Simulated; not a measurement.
# Relaxing random alloy of the zinc-blende GaP-GaAs line, x = 0.5 (64 atoms), part 2 of 3

Aim: bring random alloy of the zinc-blende GaP-GaAs line, x = 0.5 (64 atoms) to a nearby minimum of the energy and see what moves.

Kohn-Sham DFT, PBE, PAW (set soft_2), plane waves.

The cell: 32 Ga, 16 As and 16 P. The host structure and its lattice constant were typed by rule, without a check against the phase diagram. Only the Γ point is sampled in the main run, in a cell whose shortest periodic width is 11 Å.

So far. Step 3 (Cell and atoms relaxed): The relaxation changed the energy by -16.6 meV/atom, and atoms moved by 0.065 Å r.m.s., 0.11 Å at most.

**5. Single point at the relaxed geometry**

One more single point at the end of the walk gives the fuller output and checks the residual forces.

File input.yaml:

```yaml
crystal:
  lattice:
    - [11.25897, -0.0001, -2.0e-05]
    - [-0.0001, 11.25894, 2.0e-05]
    - [-2.0e-05, 2.0e-05, 11.25593]
  atoms:
    - { symbol: Ga, position: [0.00149, 0.00012, 0.99977] }
    - { symbol: As, position: [0.12835, 0.12727, 0.12602] }
    - { symbol: Ga, position: [0.0043, 0.25462, 0.25405] }
    - { symbol: P, position: [0.12663, 0.37734, 0.37623] }
    [... 54 atom lines left out ...]
    - { symbol: Ga, position: [0.49289, 0.74995, 0.75013] }
    - { symbol: As, position: [0.62292, 0.87596, 0.87409] }
    - { symbol: Ga, position: [0.75639, 0.49972, 0.75077] }
    - { symbol: P, position: [0.8787, 0.62287, 0.87388] }
    - { symbol: Ga, position: [0.75343, 0.74675, 0.49643] }
    - { symbol: As, position: [0.87626, 0.87328, 0.62447] }
kpoints:
  mp_grid: { grid: [1, 1, 1] }
hamiltonian:
  xc: pbe
scf:
  occupations: { method: fermi_dirac, width: 0.025 }
output:
  forces: true
  stress: true
  populations: true
  dos:
    method: { smearing: { sigma: 0.08 } }
    de: 0.05
    projected: { site_lists: { As: [As], Ga: [Ga], P: [P] } }
  eigenvalues: true
  write_density: true
  write_potential: true
  volumetric_format: npy
```

Launch:

```console
dft run input.yaml --threads 4 --pin off --max-ram 8192MiB --backend cpu --events-out ev --progress --plain --runs-dir out
```

Numbers of over 12 decimals in the logs are rounded to 6 here.

What it wrote:

```text
[...]
Crystal: 64 atoms, lattice volume = 1426.847 Å³
Basis set: ecut = 420 eV, 27825 PW (Γ), exchange–correlation on 160×160×160 points (8 copies of the dense FFT grid, shifted against one another)
Bands: 442, of which v1, the nominal top of the filled ones, is band 368 counted from 1 (367 counted from 0)
Symmetry: 1 space group operations
[...]
k-points: 1
[...]
SCF iter   1: F=—  HF=-210864.791373 eV  |F-HF|=—  |Δ(HF+E_count)|=         —  Δρ=1.82e-3  dr2=3.27e-2  ethr=1.77e-3  ⟨swp⟩=7.0  Hψ=1627  notcnv=0  defer=23
[...]
SCF iter   9: F=-210864.739702 eV  HF=-210864.739702 eV  |F-HF|=1.11e-8  |Δ(HF+E_count)|=   9.37e-9  Δρ=7.23e-7  dr2=8.85e-9  ethr=1.36e-11  ⟨swp⟩=21.0  Hψ=4141  notcnv=0
SCF 1 converged in 9 iterations: F = -210864.739702 eV  dr2 = 8.85e-9
[...]
SCF converged after 9 iterations
Free energy (F): -210864.739702 eV
[...]
Internal energy: -210864.739701 eV  (E = F + TS)
E sigma→0 (E₀):  -210864.739702 eV
Entropy (-TS):   -0.000000 eV (-0.000 meV/atom)
Fermi energy:    7.624250 eV
[...]
--- Forces (eV/Å), atoms counted from 1 ---
  atom   1  Ga     0.00168288    -0.00164104    -0.00007651
  atom   2  As    -0.00100115     0.00196456    -0.00037740
  atom   3  Ga    -0.00191609     0.00106341    -0.00042737
  atom   4  P      0.00116611     0.00090813     0.00099357
  atom   5  Ga     0.00181548    -0.00021284     0.00090684
  atom   6  P     -0.00164610     0.00147141    -0.00139051
  atom   7  Ga    -0.00059967    -0.00252177     0.00115139
  atom   8  P     -0.00066332    -0.00231609    -0.00027165
  atom   9  Ga    -0.00144859    -0.00130422     0.00165265
  atom  10  As     0.00189639    -0.00209255     0.00037775
  atom  11  Ga    -0.00014126     0.00069821     0.00229814
  atom  12  P      0.00056948     0.00062180     0.00032310
  atom  13  Ga    -0.00191783     0.00002880     0.00135878
  atom  14  P     -0.00219860     0.00186726    -0.00227949
[...]
atom  63  Ga    -0.00013192     0.00130589    -0.00238107
  atom  64  As     0.00094303     0.00067832    -0.00179745
  max |Σ_I F_I| component: 1.20e-6 eV/Å
--- Stress (GPa, compression-positive) ---
        0.003195       0.001757       0.000094
        0.001757       0.006010       0.000620
        0.000094       0.000620       0.004020
  P = ⅓ Tr σ = 0.0044 GPa (0.044 kbar)
--- Band table (eV) ---
[...]
--- Löwdin populations: 64 sites ---
  site symbol       q [e]
     0     Ga     12.9215
     1     As     15.0461
     2     Ga     12.9255
[...]
63     As     15.0443
  spilling = 0.001875 (of n_electrons = 736.000000)
```

Elapsed: 28 s, on 4 threads of Intel Xeon Platinum 8488C (Sapphire Rapids), shared host; peak memory 2.2 GiB; 1.7 min of CPU time.

Numbers from this run:

```
free energy                                      : -210864.7397 eV
free energy per atom                             : -3294.7616 eV/atom
SCF cycles                                       : 9
pressure                                         : 0.004408 GPa
r.m.s. force component                           : 0.00151 eV/Å
longest force                                    : 0.0047 eV/Å
Fermi energy                                     : 7.624 eV
gap (highest filled to lowest empty level) : 0.7845 eV
spilling of the projection                       : 0.001875
```

Löwdin charges by element (they lack the spilled electrons, 0.022 e an atom on average):

```csv
element,coordination,atoms,mean charge (e),spread,least,most
As,all,16,-0.0452,0.0011,-0.0473,-0.0437
Ga,all,32,0.0807,0.0035,0.0736,0.0884
P,all,16,-0.0301,0.0016,-0.0327,-0.0261
```

Density of states as counts of states in windows of 1 eV (from the Fermi level), total and the larger projections:

```csv
from (eV),to (eV),total,Ga p,P p,As p,Ga s
-10,-9,1.3,0.4,0.0,0.0,0.0
-9,-8,0.0,0.0,0.0,0.0,0.0
-8,-7,6.8,0.1,1.9,1.1,3.6
-7,-6,20.3,1.6,4.5,4.2,9.4
-6,-5,22.9,2.3,4.9,4.5,8.2
-5,-4,12.5,0.6,3.4,2.2,3.7
-4,-3,53.7,19.4,16.9,15.2,1.2
-3,-2,24.5,7.4,9.9,7.0,0.0
-2,-1,45.3,11.8,14.0,19.0,0.0
-1,0,6.0,0.7,2.2,3.0,0.0
0,1,10.1,1.9,0.5,0.4,4.0
1,2,23.9,8.9,2.6,2.6,5.1
2,3,34.3,10.9,4.5,4.2,6.7
3,4,14.1,6.3,2.6,1.4,2.0
```

Between -26 and -10 eV lie 383 more states.

The stored curve holds about 576 of the 736 electrons; the rest, give or take the few that broadening carries across the Fermi level, lie in deeper levels below its range.

The levels nearest the highest filled one (over half full), pooled over k-points and spins:

```csv
level less the highest filled one (eV),occupation
-0.968,2
-0.939,2
-0.929,2
-0.0189,2
-0.0079,2
0,2
0.784,0
1.14,0
1.14,0
1.14,0
1.16,0
1.51,0
```

Electrostatic potential energy in the ac plane at fractional y = 0.126, with atoms of As and P within 0.2 Å of it. With pseudopotentials it is smooth inside the atoms' cores, unlike the true potential.

Ten even steps from '_' (-43 eV) to '@' (11 eV), each cell a mean:
```
@@@@@@@@@@@@@@@@@@@@@@%%%%%%@@@@@@@@@@@@@@@@@@@@@@@@@@%%%%%%@@@@
@@@@@@@@@@@@@@@@@@@@**--::==%%@@@@@@@@@@@@@@@@@@@@%%**####**##@@
@@@@@@@@@@@@@@@@@@%%--______++%%@@@@@@@@@@@@@@@@@@##**@@@@%%**%%
@@@@@@@@@@@@@@@@@@%%==____..**@@@@@@@@@@@@@@@@@@@@##**@@@@##**%%
@@@@@@@@@@@@@@@@@@@@%%**++**%%@@@@@@@@@@@@@@@@@@@@@@##****##%%@@
@@@@@@@@@@@@@@@@@@@@@@@@@@@@@@@@@@@@@@@@@@@@@@@@@@@@@@@@@@@@@@@@
@@@@@@%%%%%%@@@@@@@@@@@@@@@@@@@@@@@@@@%%%%%%@@@@@@@@@@@@@@@@@@@@
@@%%##**##**##@@@@@@@@@@@@@@@@@@@@%%**--::==%%@@@@@@@@@@@@@@@@@@
@@##**@@@@@@**%%@@@@@@@@@@@@@@@@@@##::______**@@@@@@@@@@@@@@@@@@
@@%%**%%@@%%**%%@@@@@@@@@@@@@@@@@@%%--____..**@@@@@@@@@@@@@@@@@@
@@@@##******%%@@@@@@@@@@@@@@@@@@@@@@##**++##%%@@@@@@@@@@@@@@@@@@
@@@@@@@@@@@@@@@@@@@@@@@@@@@@@@@@@@@@@@@@@@@@@@@@@@@@@@@@@@@@@@@@
@@@@@@@@@@@@@@@@@@@@@@%%%%%%@@@@@@@@@@@@@@@@@@@@@@@@@@%%%%%%@@@@
@@@@@@@@@@@@@@@@@@%%**--::==##@@@@@@@@@@@@@@@@@@@@%%**####**##@@
@@@@@@@@@@@@@@@@@@%%::______++%%@@@@@@@@@@@@@@@@@@##**@@@@%%**%%
@@@@@@@@@@@@@@@@@@%%--____..**@@@@@@@@@@@@@@@@@@@@##**@@@@##**%%
@@@@@@@@@@@@@@@@@@@@%%**++##%%@@@@@@@@@@@@@@@@@@@@@@##****##%%@@
@@@@@@@@@@@@@@@@@@@@@@@@@@@@@@@@@@@@@@@@@@@@@@@@@@@@@@@@@@@@@@@@
@@@@@@%%%%%%@@@@@@@@@@@@@@@@@@@@@@@@@@%%%%%%@@@@@@@@@@@@@@@@@@@@
@@%%**####**##@@@@@@@@@@@@@@@@@@@@%%**::::==%%@@@@@@@@@@@@@@@@@@
@@##**@@@@@@**%%@@@@@@@@@@@@@@@@@@##::______**@@@@@@@@@@@@@@@@@@
@@%%**%%@@%%**%%@@@@@@@@@@@@@@@@@@%%--____..**@@@@@@@@@@@@@@@@@@
@@@@%%****##%%@@@@@@@@@@@@@@@@@@@@@@##**++##%%@@@@@@@@@@@@@@@@@@
@@@@@@@@@@@@@@@@@@@@@@@@@@@@@@@@@@@@@@@@@@@@@@@@@@@@@@@@@@@@@@@@
```
Columns run along a (11.3 Å; values clipped at the 3rd and 97th percentile), rows up along c (11.3 Å). Atoms in or near the plane, at fractional coordinates: As at (0.13, 0.13), P at (0.37, 0.38), As at (0.13, 0.62), P at (0.38, 0.87), P at (0.62, 0.13), As at (0.88, 0.38), P at (0.62, 0.62), As at (0.87, 0.87).

Valence density in the ac plane at fractional y = 0.126, with atoms of As and P within 0.2 Å of it. It is the smooth field of the valence electrons, not physical close to the nuclei.

Values in e/Å³, 13 rows by 16 columns, each cell a mean:
```
 0  0  0  0  0  0  0  0  0  0  0  0  0  1  1  0
 0  0  0  0  0  1  0  0  0  0  0  0  0  8 13  1
 0  0  0  0  0  0  0  0  0  0  0  0  0  1  1  0
 0  0  0  0  0  0  0  0  0  0  0  0  0  0  0  0
 0  6 12  1  0  0  0  0  0  1  0  0  0  0  0  0
 0  2  4  0  0  0  0  0  0  1  1  0  0  0  0  0
 0  0  0  0  0  0  0  0  0  0  0  0  0  0  0  0
 0  0  0  0  0  1  1  0  0  0  0  0  0  5  8  1
 0  0  0  0  0  1  1  0  0  0  0  0  0  5  8  1
 0  0  0  0  0  0  0  0  0  0  0  0  0  0  0  0
 0  2  4  0  0  0  0  0  0  1  1  0  0  0  0  0
 0  6 13  1  0  0  0  0  0  1  0  0  0  0  0  0
 0  0  1  0  0  0  0  0  0  0  0  0  0  0  0  0
```
Columns run along a (11.3 Å), rows up along c (11.3 Å). Atoms in or near the plane, at fractional coordinates: As at (0.13, 0.13), P at (0.37, 0.38), As at (0.13, 0.62), P at (0.38, 0.87), P at (0.62, 0.13), As at (0.88, 0.38), P at (0.62, 0.62), As at (0.87, 0.87).

Mean Löwdin charges: As -0.05, Ga +0.08, P -0.03 e. Charges this small depend on the projection, at times even in sign.

A closer look about Ga13, picked at random: 17 atoms, nearest first, numbered in the order of the input, with positions taken from that point.

```csv
atom,x,y,z,distance (Å),bonds,Löwdin charge (e)
Ga13,0.00,0.00,0.00,0.00,4,0.08
P32,1.32,-1.40,-1.41,2.39,4,-0.03
P14,1.35,1.43,1.39,2.40,4,-0.03
As28,-1.45,-1.45,1.39,2.47,4,-0.05
As10,-1.44,1.42,-1.42,2.48,4,-0.05
Ga43,2.70,2.78,-0.05,3.88,4,0.08
Ga41,2.71,0.03,-2.79,3.88,4,0.09
Ga59,2.67,-2.83,-0.01,3.88,4,0.08
Ga33,2.73,0.07,2.80,3.91,4,0.08
Ga31,-0.11,-2.80,-2.77,3.94,4,0.08
Ga7,-0.04,2.85,2.75,3.96,4,0.08
Ga1,-2.87,-0.01,2.80,4.01,4,0.08
Ga9,-2.84,-0.05,-2.85,4.03,4,0.08
Ga15,-0.03,2.86,-2.86,4.04,4,0.08
Ga23,-0.07,-2.90,2.82,4.04,4,0.08
Ga11,-2.87,2.89,-0.01,4.07,4,0.08
Ga27,-2.87,-2.90,-0.02,4.08,4,0.08
```

The column of bonds counts only the pairs Ga-As within 2.88 Å, Ga-P within 2.83 Å; other neighbours, such as metal atoms beside each other in a compound, aren't counted, and periodic images can show an atom twice.

**6. K-mesh 2×2×2**

Large cells are often run on few k-points; this run checks whether the reference had enough.

Edit input.yaml of step 5 so:

```diff
@@ -8,3 +8,3 @@
 kpoints:
-  mp_grid: { grid: [1, 1, 1] }
+  mp_grid: { grid: [2, 2, 2] }
 hamiltonian:
@@ -22,4 +22 @@
   eigenvalues: true
-  write_density: true
-  write_potential: true
-  volumetric_format: npy
```

What it wrote:

```text
[...]
Crystal: 64 atoms, lattice volume = 1426.847 Å³
Basis set: ecut = 420 eV, 27825 PW (Γ), exchange–correlation on 160×160×160 points (8 copies of the dense FFT grid, shifted against one another)
Bands: 442, of which v1, the nominal top of the filled ones, is band 368 counted from 1 (367 counted from 0)
Symmetry: 1 space group operations
[...]
k-points: 8
[...]
SCF iter   1: F=—  HF=-210870.190921 eV  |F-HF|=—  |Δ(HF+E_count)|=         —  Δρ=1.56e-3  dr2=5.88e-2  ethr=1.77e-3  ⟨swp⟩=6.4  Hψ=13374  notcnv=0  defer=218
[...]
SCF iter   7: F=—  HF=-210870.135496 eV  |F-HF|=—  |Δ(HF+E_count)|=   6.71e-7  Δρ=5.46e-6  dr2=4.43e-7  ethr=9.17e-10  ⟨swp⟩=2.8  Hψ=6107  notcnv=0  defer=513
SCF iter   8: F=-210870.135497 eV  HF=-210870.135497 eV  |F-HF|=1.12e-8  |Δ(HF+E_count)|=   9.48e-7  Δρ=1.91e-6  dr2=5.08e-8  ethr=1.36e-11  ⟨swp⟩=12.8  Hψ=19980  notcnv=0
SCF 1 converged in 8 iterations: F = -210870.135497 eV  dr2 = 5.08e-8
[...]
SCF converged after 8 iterations
Free energy (F): -210870.135497 eV
[...]
Internal energy: -210870.135497 eV  (E = F + TS)
E sigma→0 (E₀):  -210870.135497 eV
Entropy (-TS):   -0.000000 eV (-0.000 meV/atom)
Fermi energy:    7.581189 eV
[...]
Σ components = -210870.135497   (vs F -210870.135497, Δ=0.00e0)
--- Forces (eV/Å), atoms counted from 1 ---
  atom   1  Ga     0.00287876    -0.00073190    -0.00136419
  atom   2  As    -0.00902681    -0.00304612    -0.00098317
  atom   3  Ga     0.01344903     0.01763404     0.01709533
  atom   4  P     -0.00319497    -0.00785710    -0.00179804
[...]
atom  64  As    -0.00236891     0.00881828     0.00903008
  max |Σ_I F_I| component: 6.05e-6 eV/Å
--- Stress (GPa, compression-positive) ---
       -0.230776       0.001295      -0.000370
        0.001295      -0.229650       0.000901
       -0.000370       0.000901      -0.225313
  P = ⅓ Tr σ = -0.2286 GPa (-2.286 kbar)
--- Band table (eV; the first three rows and the last of 8) ---
[...]
--- Löwdin populations: 64 sites ---
  site symbol       q [e]
     0     Ga     12.9440
     1     As     15.0208
     2     Ga     12.9479
[...]
63     As     15.0194
  spilling = 0.001949 (of n_electrons = 736.000000)
```

The job ended after 3.4 min (4 threads; peak memory 5.8 GiB; 12 min of CPU time).

The program notes that it cut back its work space to fit the memory limit.

Geometry and reference: those of the single point at the relaxed geometry.

Forces differ from those of the single point at the relaxed geometry by 12 meV/Å r.m.s.; the energy by -84 meV/atom, the pressure by -0.23 GPa and the gap by +0.014 eV. It took 3.4 min and 8 cycles; the reference's time can't be set against it, since the two runs asked for unlike analyses.

(Part 2 of 3 ends here.)

[Logs are printed without paths, hosts, clocks, repeated set-up lines and the standing remarks that a program may print on its own settings, such as how far it seeks lower states.]

[Hosts, paths, dates, database ids (printed as entryN), source tags and the programs' standing remarks are cut or masked in the printed files.]
